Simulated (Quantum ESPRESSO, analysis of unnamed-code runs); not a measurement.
# Si (Fd-3m):O_Si (A centre) (−1), modes by finite differences (Quantum ESPRESSO), part 2 of 2

Aim: the highest vibrational modes at O_Si (A centre) in Si (Fd-3m), charge −1, from forces under small displacements. Model: a cell of 64 host atoms with 1 Si taken out and 1 O put in.

Quantum ESPRESSO 7.5; Quantum ESPRESSO plane-wave DFT, PBE, JTH 2.0 PBE potentials; relaxation and finite-displacement force constants of a defect supercell.

So far: The starting structure; Relaxation.

**2. Relaxation (continued)**

Level of this step: Quantum ESPRESSO plane-wave DFT, PBE, JTH 2.0 PBE potentials; relaxation of all atoms of a defect supercell at fixed charge in a uniform background (Quantum ESPRESSO).

Step by step (22 of 52):

| step | energy less that of the first step (eV) |
| --- | --- |
| 0 | 0.0000 |
| 2 | -0.3645 |
| 5 | -0.6742 |
| 7 | -0.7632 |
| 10 | -0.8142 |
| 12 | -0.8826 |
| 15 | -1.0387 |
| 17 | -1.1662 |
| 19 | -1.2104 |
| 22 | -1.2339 |
| 24 | -1.2484 |
| 27 | -1.2943 |
| 29 | -1.3559 |
| 32 | -1.5224 |
| 34 | -1.5830 |
| 36 | -1.6274 |
| 39 | -1.6553 |
| 41 | -1.6619 |
| 44 | -1.6667 |
| 46 | -1.6676 |
| 49 | -1.6690 |
| 51 | -1.6696 |

The atoms that moved most (Å):

| atom | dx | dy | dz | length |
| --- | --- | --- | --- | --- |
| O57 | -0.010 | 0.976 | 0.016 | 0.976 |
| Si61 | -0.209 | 0.081 | -0.220 | 0.314 |
| Si23 | 0.192 | 0.056 | 0.228 | 0.304 |
| Si59 | -0.138 | 0.039 | -0.171 | 0.223 |
| Si19 | 0.149 | 0.010 | 0.149 | 0.211 |
| Si63 | -0.082 | -0.061 | -0.067 | 0.122 |
| Si16 | -0.012 | -0.100 | 0.028 | 0.105 |
| Si21 | 0.052 | -0.044 | 0.056 | 0.088 |

From the first step to the last the energy fell by 1.670 eV, and the largest move was 0.98 Å (O57).

**3. Displaced atoms**

Forces at +u and −u give one row of force constants by a central difference; the threshold is tighter, since small differences of forces are read.

5 atoms, the light atom and those nearest to it (Si16, Si23, Si38, O57 and Si61) are moved by ±0.015 Å along x, y and z, one at a time: 30 runs. The first:

Input file pw.in:

```
&CONTROL
  calculation = 'scf'
  prefix = 'pwscf'
  outdir = './tmp'
  pseudo_dir = './pseudo'
  tprnfor = .true.
  disk_io = 'low'
/
&SYSTEM
  ibrav = 0
  nat = 64
  ntyp = 2
  ecutwfc = 36
  ecutrho = 216
  nbnd = 138
  occupations = 'smearing'
  smearing = 'fd'
  degauss = 0.00073499
  nspin = 2
  starting_magnetization(1) = 0.125
  starting_magnetization(2) = 0.0833
  tot_magnetization = 1
  tot_charge = -1
  nosym = .true.
/
&ELECTRONS
  conv_thr = 1d-09
  electron_maxstep = 100
  mixing_beta = 0.3
  startingpot = 'file'
  startingwfc = 'file'
/
ATOMIC_SPECIES
Si    28.0850 Si.GGA_PBE-JTH.UPF
O     15.9990 O.GGA_PBE-JTH.UPF
CELL_PARAMETERS angstrom
  10.9388173439    0.0000000000    0.0000000000
   0.0000000000   10.9388173439    0.0000000000
   0.0000000000    0.0000000000   10.9388173439
ATOMIC_POSITIONS crystal
Si    -0.0004030947   -0.0014124714   -0.0001029225
Si     0.0016365275    0.2499913850    0.2507622231
[... 13 atom lines left out ...]
Si     0.3731341706    0.3670025938    0.6276845037
[... 6 atom lines left out ...]
Si     0.3938208148    0.6317261250    0.3940734622
[... 14 atom lines left out ...]
Si     0.6267395137    0.3675721110    0.3727509838
[... 18 atom lines left out ...]
O      0.4990817043    0.5893048860    0.5004061167
[... 1 atom line left out ...]
Si     0.7359101495    0.5019165829    0.7362311401
[... 1 atom line left out ...]
Si     0.6053196792    0.6316856985    0.6057645736
[... 2 atom lines left out ...]
Si     0.8730776732    0.8712924763    0.6252812771
K_POINTS gamma
```

The run is started by

```console
$ OMP_NUM_THREADS=1 mpirun -n 4 pw.x -in pw.in > pw.out
```

What it wrote:

```text
[shortened: banners, details of potentials and solvers, and blank lines are left out]
[banner, memory and clock lines left out]
     file Si.GGA_PBE-JTH.UPF: wavefunction(s)  0S 0P renormalized
     file O.GGA_PBE-JTH.UPF: wavefunction(s)  0S 2P 0P renormalized
     gamma-point specific algorithms are used
     bravais-lattice index     =            0
     lattice parameter (alat)  =      20.6714  a.u.
     unit-cell volume          =    8832.9895 (a.u.)^3
     number of atoms/cell      =           64
     number of atomic types    =            2
     number of electrons       =       259.00 (up: 130.00, down: 129.00)
     number of Kohn-Sham states=          138
     kinetic-energy cutoff     =      36.0000  Ry
     charge density cutoff     =     216.0000  Ry
     scf convergence threshold =      1.0E-09
     mixing beta               =       0.3000
     number of iterations used =            8  plain     mixing
     Exchange-correlation= SLA PW PBX PBC
[...]
total energy              =   -2984.46728065 Ry
     estimated scf accuracy    <       0.00358413 Ry
     total magnetization       =     1.00 Bohr mag/cell
[...]
iteration # 12     ecut=    36.00 Ry     beta= 0.30
[...]
k = 0.0000 0.0000 0.0000 ( 16116 PWs)   bands (ev):
   -14.1402  -5.8116  -4.8618  -4.8073  -4.8053  -4.7902  -4.7802  -4.6047
[...]
k = 0.0000 0.0000 0.0000 ( 16116 PWs)   bands (ev):
   -14.1397  -5.8006  -4.8588  -4.7955  -4.7880  -4.7790  -4.7679  -4.5931
[...]
the spin up/dw Fermi energies are     6.6119    6.2519 ev
!    total energy              =   -2984.46792260 Ry
[...]
estimated scf accuracy    <          6.2E-10 Ry
[...]
total magnetization       =     1.00 Bohr mag/cell
     absolute magnetization    =     1.28 Bohr mag/cell
     convergence has been achieved in  12 iterations
     Forces acting on atoms (cartesian axes, Ry/au):
     atom    1 type  1   force =    -0.00012131    0.00014088   -0.00025152
[...]
Total force =     0.008173     Total SCF correction =     0.000033
```

Force on O57 when it is itself moved (eV/Å):

| move | Fx | Fy | Fz |
| --- | --- | --- | --- |
| −x | 0.2351 | 0.0005 | 0.2018 |
| +x | -0.2280 | -0.0003 | -0.2095 |
| −y | 0.0040 | 0.0611 | -0.0042 |
| +y | 0.0032 | -0.0533 | -0.0035 |
| −z | 0.2093 | -0.0003 | 0.2281 |
| +z | -0.2020 | 0.0004 | -0.2355 |

**4. The modes**

The force constants among the moved atoms are symmetrised, corrected on the diagonal by the sum over all atoms, weighted by the masses and diagonalised.

Frequencies (cm⁻¹): 147, 160, 180, 201, 203, 321, 333, 342, 345, 352, 356, 377, 383, 500, 793.

The highest, neighbours within 1.3 cm⁻¹ together:

| mode (cm⁻¹) | modes | mostly on | share |
| --- | --- | --- | --- |
| 793 | 1 | O57 | 0.77 |
| 500 | 1 | 2 Si atoms | 0.90 |
| 383 | 1 | 2 Si atoms | 0.97 |
| 377 | 1 | 2 Si atoms | 0.97 |
| 356 | 1 | 2 Si atoms | 0.96 |
| 352 | 1 | 2 Si atoms | 0.97 |
| 345 | 1 | 2 Si atoms | 1.00 |
| 342 | 1 | 2 Si atoms | 0.97 |

With one mass changed (modes that lie mostly on that atom and can be followed):

| atom | new mass (u) | mode (cm⁻¹) | with the new mass (cm⁻¹) | old over new |
| --- | --- | --- | --- | --- |
| O57 | 17.999 | 793 | 758 | 1.046 |
| O57 | 17.999 | 203 | 196 | 1.032 |
| O57 | 17.999 | 147 | 142 | 1.036 |

**5. Summary of results**

- atoms displaced: 5
- highest modes: 793, 500, 383, 377 cm⁻¹
- highest mode lies on: O57, share 0.77

The highest mode lies at 793 cm⁻¹, with a share of 0.77 on O57. In the relaxed cell the nearest neighbours of O57 are Si61 at 1.70 Å, Si23 at 1.70 Å and Si38 at 3.13 Å. A mass of 18.00 u on O57 moves the 793 cm⁻¹ mode to 758 cm⁻¹, a ratio of 1.046 against 1.061 for the atom alone on a fixed wall. The host's spectrum isn't part of this session; modes inside it are discrete here only because the other atoms are held. Limits: harmonic modes at zero temperature, one cell at the zone centre, and PBE's own bond lengths, which move frequencies by a few per cent; hydrogen in a bridge or a short hydrogen bond is strongly anharmonic, and modes on the outer displaced atoms depend on the cut.

[Logs are printed without paths, hosts, clocks, repeated set-up lines and the standing remarks that a program may print on its own settings, such as how far it seeks lower states.]

[Hosts, paths, dates, database ids (printed as entryN), source tags and the programs' standing remarks are cut or masked in the printed files.]
